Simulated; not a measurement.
Records of electronic-structure calculations.

```xyz
6
Lattice="5.768 0.000 0.000 0.000 5.768 0.000 0.000 0.000 4.349" Properties=species:S:1:pos:R:3 pbc="T T T" subject="BaH2 (model cell, started as rutile): the cell at rest" method="DFT PBEsol, scalar-relativistic, plane waves, PAW" program="unnamed code" settings_of_one_run="cutoff 420 eV, 4×4×6 k-mesh, fixed occupations" cost="4 runs, 10 s in all on 8 threads of Arm Neoverse V2, shared host (the runs of this entry)" notes="The structure was built from a prototype and need not be the compound’s stable phase. Spin-orbit coupling is left out, which can matter for the heavy elements here. The starting cell was built on a prototype and not taken from a measurement, so the phase need not exist." space_group_after_relaxation_within_0p01_a="P4_2/mnm" lattice_constant_a="5.768 Å" lattice_constant_b="5.768 Å" lattice_constant_c="4.349 Å" volume_per_atom="24.1 Å³" gap_on_the_k_mesh="1.66 eV"
Ba    0.000    0.000    0.000
Ba    2.884    2.884    2.174
H     1.838    1.838    0.000
H     3.930    3.930    0.000
H     4.722    1.046    2.174
H     1.046    4.722    2.174
```

[Logs are printed without paths, hosts, clocks, repeated set-up lines and the standing remarks that a program may print on its own settings, such as how far it seeks lower states.]

[Hosts, paths, dates, database ids (printed as entryN), source tags and the programs' standing remarks are cut or masked in the printed files.]
